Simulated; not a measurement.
# Scatterers in a linear Be chain, part 2 of 5

Aim: how strongly do single defects scatter electrons in this chain?

DFT PBEsol, plane waves, PAW; relaxation of a chain's period (the session's first sound run).

So far. Step 2 (The relaxed wire): The cell's length comes to 2.160 Å with no moment. That is +21 % against the start, more than a small adjustment.

## (3) Bands of the perfect wire

This step: DFT PBEsol, plane waves, PAW; channels and complex bands of a perfect chain.

At the relaxed period the Bloch states of the perfect chain are found at each energy: those that move forward count the open channels, and those that decay describe how a disturbance dies away inside the wire itself. An energy step of 0.035 eV is under the 0.039 eV that the program asks for its thermal average at 300 K.

input.yaml

```yaml
crystal:
  lattice:
    - [7.5, 0.0, 0.0]
    - [0.0, 7.5, 0.0]
    - [0.0, 0.0, 2.1601234988]
  atoms:
    - { symbol: Be, position: [0.5, 0.5, 0.0] }
kpoints:
  mp_grid: { grid: [1, 1, 38] }
scf:
  occupations: { method: fermi_dirac, width: 0.05 }
hamiltonian:
  xc: pbesol
output:
  transmission:
    e_range: [-2, 2]
    de: 0.035
    kmesh: [1, 1]
    reduced_basis: true
    leads: [[0, 0]]
```

Command:

```sh
> dft run input.yaml --threads 4 --pin off --max-ram 8192MiB --backend cpu --events-out ev --progress --plain --runs-dir out
```

Numbers of over 12 decimals in the logs are rounded to 6 here.

The program printed:

```text
[...]
Crystal: 1 atoms, lattice volume = 121.507 Å³
Basis set: ecut = 420 eV, 2383 PW (Γ)
Bands: 5, of which v1, the nominal top of the filled ones, is band 1 counted from 1 (0 counted from 0)
Symmetry: 16 space group operations
[...]
k-points: 20 of 38
[...]
SCF iter   1: F=—  HF=-87.770099 eV  |F-HF|=—  |Δ(HF+E_count)|=         —  Δρ=3.89e-3  dr2=3.22e-2  ethr=1.77e-3  ⟨swp⟩=5.5  Hψ=1092  notcnv=0
[...]
SCF iter   6: F=-87.766127 eV  HF=-87.766127 eV  |F-HF|=1.60e-9  |Δ(HF+E_count)|=   7.24e-8  Δρ=1.29e-6  dr2=3.12e-9  ethr=5.00e-9  ⟨swp⟩=3.5  Hψ=468  notcnv=0
SCF 1 converged in 6 iterations: F = -87.766127 eV  dr2 = 3.12e-9
[...]
transmission: 3 of 18 steps passed
transmission: 6 of 18 steps passed
[...]
transmission: 18 of 18 steps passed
Second SCF, for the conductance: iteration 1, dr2 4.757e-5 eV
Second SCF, for the conductance: iteration 2, dr2 4.365e-6 eV
Second SCF, for the conductance: iteration 3, dr2 4.516e-8 eV
transmission: 3 of 18 steps passed
transmission: 6 of 18 steps passed
[...]
transmission: 18 of 18 steps passed
SCF converged after 6 iterations
Free energy (F): -87.766127 eV
[...]
Internal energy: -87.763628 eV  (E = F + TS)
E sigma→0 (E₀):  -87.764878 eV
Entropy (-TS):   -0.002499 eV (-2.499 meV/atom)
Fermi energy:    -2.361890 eV
[...]
--- Band table (eV; the first three rows and the last of 20) ---
[...]
--- Transmission ---
  basis      : 497 plane waves across, 3 finite elements along
  points     : 1, standing for a mesh of 1 x 1
  filling    : by a second SCF (3 iterations) under fermi_dirac of width 0.025852 eV on a mesh of 1 x 1 x 49, whose Fermi level is -2.334511 eV
  energies   : 115 from -2.000000 to 1.990000 eV about the Fermi level, 0.035000 eV apart; the leads are filled to 0.000000 eV, and channels, transmission and decay are at -0.005000 eV
  crystal 0  : Be1, at the sites [0, 0], period 2.1601 Å: whole cells are its period
    offset         : up to 0.0000 Å between an atom of the period and one for which it stands
    filled         : 0.0 meV over the level at which it is neutral
    channels       : 0.000000e0 a spin
    conductance    : 6.1951e11 S/m² at 300 K; may be off by some 0.4 % by where its bands' edges are placed, 0.0 % from the distance to neutral
    slowest decay  : 0.1187 /Å at (0.0000, 0.0000)
```

The job ended after 9.3 s (4 threads of Intel Xeon Platinum 8375C at 2.90GHz (Ice Lake), shared host; peak memory 0.44 GiB).

This step gave:

```yaml
energy_at_zero_smearing: -87.7649 eV
channels_at_the_energy_nearest_the_fermi_level_one_spin: 0
conductance_of_the_lead_as_this_run_defines_it: 0.004498 G₀
slowest_decay_in_the_lead_at_the_energy_nearest_the_fermi_level: 0.1187 Å⁻¹
band_gap: 0.3409 eV
```

Open channels of the lead, one spin against energy, zero at the Fermi level:

| energy (eV) | open channels of the lead, one spin |
| --- | --- |
| -2.00 | 1 |
| -1.90 | 1 |
| -1.79 | 1 |
| -1.69 | 1 |
| -1.58 | 1 |
| -1.48 | 1 |
| -1.37 | 1 |
| -1.23 | 1 |
| -1.12 | 1 |
| -1.02 | 1 |
| -0.92 | 1 |
| -0.81 | 1 |
| -0.70 | 1 |
| -0.60 | 1 |
| -0.49 | 1 |
| -0.39 | 1 |
| -0.28 | 1 |
| -0.18 | 1 |
| -0.07 | 0 |
| -0.01 | 0 |
| 0.07 | 0 |
| 0.17 | 0 |
| 0.28 | 2 |
| 0.38 | 2 |
| 0.48 | 2 |
| 0.59 | 2 |
| 0.69 | 2 |
| 0.80 | 2 |
| 0.91 | 2 |
| 1.01 | 2 |
| 1.11 | 2 |
| 1.22 | 2 |
| 1.36 | 2 |
| 1.47 | 2 |
| 1.57 | 2 |
| 1.68 | 2 |
| 1.78 | 2 |
| 1.89 | 2 |
| 1.99 | 2 |

The slowest values at each energy, most degenerate partners merged, listed up to 1.5 1/Å. Im kz of the slowest decaying states against energy, zero at the Fermi level:

| energy (eV) | decay 1 (Å⁻¹) | decay 2 (Å⁻¹) | decay 3 (Å⁻¹) | decay 4 (Å⁻¹) |
| --- | --- | --- | --- | --- |
| -2.000 | 0.767 | 1.14 | 1.26 | 1.42 |
| -1.790 | 0.729 | 1.11 | 1.24 | 1.40 |
| -1.615 | 0.696 | 1.09 | 1.22 | 1.39 |
| -1.405 | 0.655 | 1.06 | 1.19 | 1.37 |
| -1.195 | 0.610 | 1.03 | 1.17 | 1.35 |
| -0.985 | 0.562 | 1.01 | 1.15 | 1.33 |
| -0.810 | 0.518 | 0.981 | 1.13 | 1.31 |
| -0.600 | 0.460 | 0.951 | 1.10 | 1.29 |
| -0.390 | 0.394 | 0.920 | 1.08 | 1.27 |
| -0.215 | 0.328 | 0.894 | 1.06 | 1.25 |
| -0.005 | 0.119 | 0.225 | 0.861 | 1.03 |
| 0.205 | 0.179 | 0.826 | 1.00 | 1.20 |
| 0.415 | 0.218 | 0.790 | 0.974 | 1.18 |
| 0.590 | 0.243 | 0.759 | 0.950 | 1.16 |
| 0.800 | 0.266 | 0.720 | 0.920 | 1.13 |
| 1.010 | 0.283 | 0.678 | 0.890 | 1.11 |
| 1.185 | 0.295 | 0.641 | 0.864 | 1.09 |
| 1.395 | 0.305 | 0.594 | 0.831 | 1.06 |
| 1.605 | 0.312 | 0.542 | 0.797 | 1.04 |
| 1.815 | 0.317 | 0.485 | 0.762 | 1.01 |

By hand: the program gives 6.1951 × 10^11 S/m² over the cell's cross-section of 56.25 Å² = 5.625 × 10^-19 m², so one cell conducts 3.485 × 10^-7 S. Divided by G0 = 2e²/h = 7.748 × 10^-5 S this is 0.00450 G0, a resistance of 2870 kΩ.

At the computed energy nearest the Fermi level there are 0 channels a spin, and the thermal average gives 0.00450 G₀; the gap is 0.34 eV.

## (4) Relaxation of the scattering region, 17 atoms, spin collinear, defect N placed at the side, top site

This step: DFT PBEsol, plane waves, PAW; relaxation of a junction in a chain, ends held.

System of this step: linear Be chain, N placed at the side, top site. The cell holds 17 atoms: 16 Be and 1 N. Its edges and angles: a = 7.500 Å, b = 7.500 Å, c = 34.562 Å, α = 90.0°, β = 90.0°, γ = 90.0°. Regions: held atoms, 7 atoms (7 Be); free atoms, 10 atoms (9 Be and 1 N). Vacuum lies along a and b. The structure's axis is c.

10 atoms at the defect are free to relax, while 7 stay where the perfect chain has them, so that the ends still repeat as a lead.

input.yaml

```yaml
crystal:
  lattice:
    - [7.5, 0.0, 0.0]
    - [0.0, 7.5, 0.0]
    - [0.0, 0.0, 34.5619759801]
  atoms:
    - { symbol: Be, position: [0.5, 0.5, 0.0] }
    - { symbol: Be, position: [0.5, 0.5, 0.0625] }
    - { symbol: Be, position: [0.5, 0.5, 0.125] }
    - { symbol: Be, position: [0.5, 0.5, 0.1875] }
    - { symbol: Be, position: [0.5, 0.5, 0.25] }
    - { symbol: Be, position: [0.5, 0.5, 0.3125] }
    - { symbol: Be, position: [0.5, 0.5, 0.375] }
    - { symbol: Be, position: [0.5, 0.5, 0.4375] }
    - { symbol: Be, position: [0.5, 0.5, 0.5] }
    - { symbol: Be, position: [0.5, 0.5, 0.5625] }
    - { symbol: Be, position: [0.5, 0.5, 0.625] }
    - { symbol: Be, position: [0.5, 0.5, 0.6875] }
    - { symbol: Be, position: [0.5, 0.5, 0.75] }
    - { symbol: Be, position: [0.5, 0.5, 0.8125] }
    - { symbol: Be, position: [0.5, 0.5, 0.875] }
    - { symbol: Be, position: [0.5, 0.5, 0.9375] }
    - { symbol: "N", position: [0.5, 0.715986667, 0.5], spin: 0.3 }
magnetization:
  spin_polarized: true
kpoints:
  mp_grid: { grid: [1, 1, 2] }
scf:
  occupations: { method: fermi_dirac, width: 0.05 }
hamiltonian:
  xc: pbesol
relax:
  constraints: [{ sites: [0, 1, 2, 3, 13, 14, 15] }]
  f_tol: 0.03
  max_steps: 40
```

The program printed:

```text
[...]
Crystal: 17 atoms, lattice volume = 1944.111 Å³
Basis set: ecut = 420 eV, 38051 PW (Γ), exchange–correlation on 108×108×480 points (8 copies of the dense FFT grid, shifted against one another)
Bands: 36, of which v1, the nominal top of the filled ones, is band 19 counted from 1 (18 counted from 0)
Symmetry: 4 space group operations
[...]
k-points: 2
[...]
Starting moments: Σ|m| = 0.3 μB on 1 of 17 sites
[...]
SCF iter   1: F=—  HF=-1788.938506 eV  |F-HF|=—  |Δ(HF+E_count)|=         —  Δρ=1.57e-2 (↑1.39e-2 ↓1.57e-2)  dr2=4.22e1  dr2_m=2.69e-2  M=0.016 μB ∫|m|=0.139 μB  β_m=0.30  ethr=3.10e-3  ⟨swp⟩=21.2  Hψ=1440  notcnv=0  defer=2
[...]
SCF iter  15: F=—  HF=-1780.916100 eV  |F-HF|=—  |Δ(HF+E_count)|=   5.03e-5  Δρ=3.59e-5 (↑3.34e-5 ↓3.59e-5)  dr2=5.48e-5  dr2_m=1.89e-5  M=0.994 μB ∫|m|=1.289 μB  β_m=0.30  ethr=3.99e-7  ⟨swp⟩=1.2  Hψ=138  notcnv=0  defer=7
[...]
spin-set hold released at iteration 15 (site moments' squared step at or under half its running peak, from the soft ceiling on): the magnetisation degrees of freedom join the quasi-Newton model from the next iteration; the mixer history was flushed
SCF iter  16: F=—  HF=-1780.916139 eV  |F-HF|=—  |Δ(HF+E_count)|=   3.92e-5  Δρ=3.04e-5 (↑2.94e-5 ↓3.04e-5)  dr2=4.26e-5  dr2_m=1.47e-5  M=0.994 μB ∫|m|=1.293 μB  β_m=0.53  ethr=6.08e-8  ⟨swp⟩=4.0  Hψ=321  notcnv=0
[...]
SCF iter  24: F=-1780.916386 eV  HF=-1780.916386 eV  |F-HF|=9.75e-8  |Δ(HF+E_count)|=   9.93e-6  Δρ=1.68e-6 (↑1.64e-6 ↓1.68e-6)  dr2=7.12e-8  dr2_m=4.68e-8  M=0.994 μB ∫|m|=1.459 μB  ethr=1.73e-10  ⟨swp⟩=4.0  Hψ=339  notcnv=0
SCF 1 converged in 24 iterations: F = -1780.916386 eV  dr2 = 7.12e-8
[...]
relax step   1: F+E_penalty+E_count = -1780.91638590 eV  Δ(F+E_penalty+E_count) = +0.000e0 eV  max|allowed force component| = 4.119e0 eV/Å  Δτ_max = 0.0000 Å  (24 SCF iters, dr2 threshold 2.25e-5 eV, accepted)
[...]
Starting moments: Σ|m| = 0.3 μB on 1 of 17 sites; this step starts from the density that it was given
[...]
SCF iter   1: F=—  HF=-1781.790379 eV  |F-HF|=—  |Δ(HF+E_count)|=         —  Δρ=3.21e-3 (↑3.21e-3 ↓2.27e-3)  dr2=3.05e-1  dr2_m=4.27e-2  M=0.988 μB ∫|m|=1.391 μB  β_m=0.30  ethr=8.17e-4  ⟨swp⟩=1.0  Hψ=733  notcnv=0  defer=2
[...]
spin=Collinear: Resta preconditioning applied to the charge; magnetization (m = ρ↑ − ρ↓) channel mixes plain (no charge-response kernel on spin).
SCF iter   2: F=—  HF=-1781.782289 eV  |F-HF|=—  |Δ(HF+E_count)|=   8.09e-3  Δρ=2.42e-3 (↑2.42e-3 ↓1.19e-3)  dr2=1.45e-1  dr2_m=2.26e-2  M=0.984 μB ∫|m|=1.420 μB  β_m=0.40  ethr=8.17e-4  ⟨swp⟩=2.0  Hψ=204  notcnv=0  defer=2
[...]
SCF iter   9: F=-1781.792119 eV  HF=-1781.792119 eV  |F-HF|=4.66e-7  |Δ(HF+E_count)|=   3.35e-6  Δρ=2.95e-6 (↑2.95e-6 ↓2.73e-6)  dr2=1.20e-7  dr2_m=1.26e-7  M=0.992 μB ∫|m|=1.438 μB  ethr=5.81e-9  ⟨swp⟩=1.0  Hψ=382  notcnv=0
SCF 2 converged in 9 iterations: F = -1781.792119 eV  dr2 = 1.20e-7
[...]
relax step   2: F+E_penalty+E_count = -1781.79211915 eV  Δ(F+E_penalty+E_count) = -8.757e-1 eV  max|allowed force component| = 2.670e0 eV/Å  Δτ_max = 0.1957 Å  (9 SCF iters, dr2 threshold 1.00e-4 eV, accepted)
[...]
SCF iter   9: F=-1782.558525 eV  HF=-1782.558524 eV  |F-HF|=2.61e-7  |Δ(HF+E_count)|=   1.75e-6  Δρ=2.57e-6 (↑2.21e-6 ↓2.57e-6)  dr2=6.03e-8  dr2_m=9.38e-8  M=0.983 μB ∫|m|=1.436 μB  ethr=1.60e-9  ⟨swp⟩=1.0  Hψ=372  notcnv=0
SCF 3 converged in 9 iterations: F = -1782.558525 eV  dr2 = 6.03e-8
[...]
relax step   3: F+E_penalty+E_count = -1782.55852475 eV  Δ(F+E_penalty+E_count) = -7.664e-1 eV  max|allowed force component| = 2.104e0 eV/Å  Δτ_max = 0.1956 Å  (9 SCF iters, dr2 threshold 1.00e-4 eV, accepted)
[... from here on, the SCF cycles and remarks between the steps are left out ...]
relax step   4: F+E_penalty+E_count = -1783.65070085 eV  Δ(F+E_penalty+E_count) = -1.092e0 eV  max|allowed force component| = 3.361e0 eV/Å  Δτ_max = 0.1942 Å  (9 SCF iters, dr2 threshold 1.00e-4 eV, accepted)
relax step   5: F+E_penalty+E_count = -1784.90861926 eV  Δ(F+E_penalty+E_count) = -1.258e0 eV  max|allowed force component| = 1.750e0 eV/Å  Δτ_max = 0.1947 Å  (10 SCF iters, dr2 threshold 1.00e-4 eV, accepted)
relax step   6: F+E_penalty+E_count = -1785.82599161 eV  Δ(F+E_penalty+E_count) = -9.174e-1 eV  max|allowed force component| = 1.338e0 eV/Å  Δτ_max = 0.1950 Å  (11 SCF iters, dr2 threshold 1.00e-4 eV, accepted)
relax step   7: F+E_penalty+E_count = -1786.21458097 eV  Δ(F+E_penalty+E_count) = -3.886e-1 eV  max|allowed force component| = 5.696e-1 eV/Å  Δτ_max = 0.1949 Å  (10 SCF iters, dr2 threshold 1.00e-4 eV, accepted)
relax step   8: F+E_penalty+E_count = -1786.35648921 eV  Δ(F+E_penalty+E_count) = -1.419e-1 eV  max|allowed force component| = 5.275e-1 eV/Å  Δτ_max = 0.1946 Å  (8 SCF iters, dr2 threshold 5.88e-5 eV, accepted)
relax step   9: F+E_penalty+E_count = -1786.42557707 eV  Δ(F+E_penalty+E_count) = -6.909e-2 eV  max|allowed force component| = 2.946e-1 eV/Å  Δτ_max = 0.2000 Å  (8 SCF iters, dr2 threshold 5.04e-5 eV, accepted)
relax step  10: F+E_penalty+E_count = -1786.45364501 eV  Δ(F+E_penalty+E_count) = -2.807e-2 eV  max|allowed force component| = 5.659e-2 eV/Å  Δτ_max = 0.1946 Å  (8 SCF iters, dr2 threshold 2.71e-5 eV, accepted)
relax step  11: F+E_penalty+E_count = -1786.46469119 eV  Δ(F+E_penalty+E_count) = -1.105e-2 eV  max|allowed force component| = 4.050e-2 eV/Å  Δτ_max = 0.1951 Å  (14 SCF iters, accepted)
relax step  12: F+E_penalty+E_count = -1786.47221119 eV  Δ(F+E_penalty+E_count) = -7.520e-3 eV  max|allowed force component| = 4.590e-2 eV/Å  Δτ_max = 0.1954 Å  (12 SCF iters, accepted)
relax step  13: F+E_penalty+E_count = -1786.47460172 eV  Δ(F+E_penalty+E_count) = -2.391e-3 eV  max|allowed force component| = 2.345e-2 eV/Å  Δτ_max = 0.1058 Å  (8 SCF iters, dr2 threshold 1.08e-6 eV, accepted)
[...]
SCF iter   3: F=-1786.474602 eV  HF=-1786.474602 eV  |F-HF|=2.20e-9  |Δ(HF+E_count)|=   2.03e-8  Δρ=1.31e-7 (↑1.31e-7 ↓8.64e-8)  dr2=8.57e-10  dr2_m=1.47e-10  M=0.996 μB ∫|m|=1.100 μB  ethr=2.69e-11  ⟨swp⟩=1.5  Hψ=366  notcnv=0
SCF 14 converged in 3 iterations: F = -1786.474602 eV  dr2 = 8.57e-10
relax step  14: F+E_penalty+E_count = -1786.47460173 eV  Δ(F+E_penalty+E_count) = -1.156e-8 eV  max|allowed force component| = 2.328e-2 eV/Å  Δτ_max = 0.0000 Å  (3 SCF iters, accepted)
SCF converged after 3 iterations
Magnetization: 0.9959 μB (18.9979 up, 18.0021 down)
Absolute magnetization: 1.1017 μB (∫|ρ↑−ρ↓|, with the PAW one-centre terms)
[...]
Per-site moments (μB) at R_I (Å): [(-9.307601775174734e-5, 0.891051), (-8.144196013494827e-5, 0.891051), (-1.9932294898824305e-5, 0.891051), (0.000182274, 0.891051), (0.000882442, 0.966406), (0.00260309, 0.960484), (0.010657, 0.939231), (-0.000211494, 0.635321), (0.085027, 0.626198), (-0.000211494, 0.635321), (0.010657, 0.939231), (0.00260309, 0.960484), (0.000882442, 0.966406), (0.000182274, 0.891051), (-1.9932294898814906e-5, 0.891051), (-8.144196013494175e-5, 0.891051), (0.019899, 0.626198)]
Free energy (F): -1786.474602 eV
[...]
Internal energy: -1786.460489 eV  (E = F + TS)
E sigma→0 (E₀):  -1786.467545 eV
Entropy (-TS):   -0.014113 eV (-0.830 meV/atom)
Fermi energy:    -2.486767 eV
[...]
--- Forces (eV/Å), atoms counted from 1 ---
  atom   1  Be     0.00000000    -0.00038217     0.00000000
  atom   2  Be    -0.00000000     0.00064444     0.00333009
  atom   3  Be     0.00000000    -0.00196786     0.00386609
  atom   4  Be     0.00000000     0.00605906     0.80796367
  atom   5  Be    -0.00000000    -0.00760173    -0.00027294
  atom   6  Be    -0.00000000     0.00668808    -0.00225610
  atom   7  Be    -0.00000000    -0.00655883     0.00067870
  atom   8  Be     0.00000000    -0.00398846    -0.00637095
  atom   9  Be     0.00000000    -0.00943926     0.00000000
  atom  10  Be     0.00000000    -0.00398846     0.00637095
  atom  11  Be    -0.00000000    -0.00655883    -0.00067870
  atom  12  Be     0.00000000     0.00668808     0.00225610
  atom  13  Be     0.00000000    -0.00760173     0.00027294
  atom  14  Be     0.00000000     0.00605906    -0.80796367
  atom  15  Be     0.00000000    -0.00196786    -0.00386609
  atom  16  Be     0.00000000     0.00064444    -0.00333009
  atom  17  N      0.00000000     0.02327694     0.00000000
  max |Σ_I F_I| component: 4.93e-6 eV/Å
--- Relaxed structure (14 steps of the walk, 14 accepted, 0 SCFs on fresh bases) ---
  F+E_penalty+E_count = -1786.47460173 eV   max|allowed force component| = 2.328e-2 eV/Å
  atoms:
    - { symbol: Be, position: [0.5, 0.5, 0.0] }
    - { symbol: Be, position: [0.5, 0.5, 0.0625] }
    - { symbol: Be, position: [0.5, 0.5, 0.125] }
    - { symbol: Be, position: [0.5, 0.5, 0.1875] }
    - { symbol: Be, position: [0.5, 0.500738, 0.255399] }
    - { symbol: Be, position: [0.5, 0.500410, 0.323184] }
    - { symbol: Be, position: [0.5, 0.499830, 0.390554] }
    - { symbol: Be, position: [0.5, 0.490737, 0.456404] }
    - { symbol: Be, position: [0.5, 0.245782, 0.5] }
    - { symbol: Be, position: [0.5, 0.490737, 0.543596] }
    - { symbol: Be, position: [0.5, 0.499830, 0.609446] }
    - { symbol: Be, position: [0.5, 0.500410, 0.676816] }
    - { symbol: Be, position: [0.5, 0.500738, 0.744601] }
    - { symbol: Be, position: [0.5, 0.5, 0.8125] }
    - { symbol: Be, position: [0.5, 0.5, 0.875000] }
    - { symbol: Be, position: [0.5, 0.5, 0.9375] }
    - { symbol: N, position: [0.5, 0.448189, 0.5] }
```

Elapsed: 91 s, on 4 threads; peak memory 2.4 GiB.

Relaxation path:

| step | energy less that of the first step (eV) | largest force component (eV/Å) |
| --- | --- | --- |
| 1 | 0.0000 | 4.1191 |
| 2 | -0.8757 | 2.6699 |
| 3 | -1.6421 | 2.1041 |
| 4 | -2.7343 | 3.3610 |
| 5 | -3.9922 | 1.7499 |
| 6 | -4.9096 | 1.3380 |
| 7 | -5.2982 | 0.5696 |
| 8 | -5.4401 | 0.5275 |
| 9 | -5.5092 | 0.2946 |
| 10 | -5.5373 | 0.0566 |
| 11 | -5.5483 | 0.0405 |
| 12 | -5.5558 | 0.0459 |
| 13 | -5.5582 | 0.0234 |
| 14 | -5.5582 | 0.0233 |

The run keeps the 4 symmetry operations that it works with, so distortions that break them were not tested.

The atoms that moved most (Å):

| atom | dx | dy | dz | length |
| --- | --- | --- | --- | --- |
| N17 | 0.000 | -2.008 | 0.000 | 2.008 |
| Be9 | 0.000 | -1.907 | 0.000 | 1.907 |
| Be8 | 0.000 | -0.069 | 0.653 | 0.657 |
| Be10 | 0.000 | -0.069 | -0.653 | 0.657 |
| Be11 | 0.000 | -0.001 | -0.538 | 0.538 |
| Be7 | 0.000 | -0.001 | 0.538 | 0.538 |
| Be6 | 0.000 | 0.003 | 0.369 | 0.369 |
| Be12 | 0.000 | 0.003 | -0.369 | 0.369 |

Final coordinates:

```
Be N
1.0
     7.50000    0.00000    0.00000
     0.00000    7.50000    0.00000
     0.00000    0.00000   34.56198
Be N
16 1
Cartesian
  3.7500 3.7500 0.0000
  3.7500 3.7500 2.1601
  3.7500 3.7500 4.3202
  3.7500 3.7500 6.4804
  3.7500 3.7555 8.8271
  3.7500 3.7531 11.1699
  3.7500 3.7487 13.4983
  3.7500 3.6805 15.7742
  3.7500 1.8434 17.2810
  3.7500 3.6805 18.7877
  3.7500 3.7487 21.0636
  3.7500 3.7531 23.3921
  3.7500 3.7555 25.7349
  3.7500 3.7500 28.0816
  3.7500 3.7500 30.2417
  3.7500 3.7500 32.4019
  3.7500 3.3614 17.2810
```

This step gave:

```
energy at zero smearing : -1786.4675 eV
total moment            : 0.9959 μB
absolute moment         : 1.102 μB
```

The largest force component on a free atom ends at 0.023 eV/Å, under the limit of 0.03. N ends nearest to Be at 1.52 Å, Be at 1.54 Å and Be at 1.54 Å. 5 atoms of the wire itself, hydrogen apart, moved by over 0.45 Å, up to 1.91 Å.

(Part 2 of 5 ends here.)

[Logs are printed without paths, hosts, clocks, repeated set-up lines and the standing remarks that a program may print on its own settings, such as how far it seeks lower states.]

[Hosts, paths, dates, database ids (printed as entryN), source tags and the programs' standing remarks are cut or masked in the printed files.]
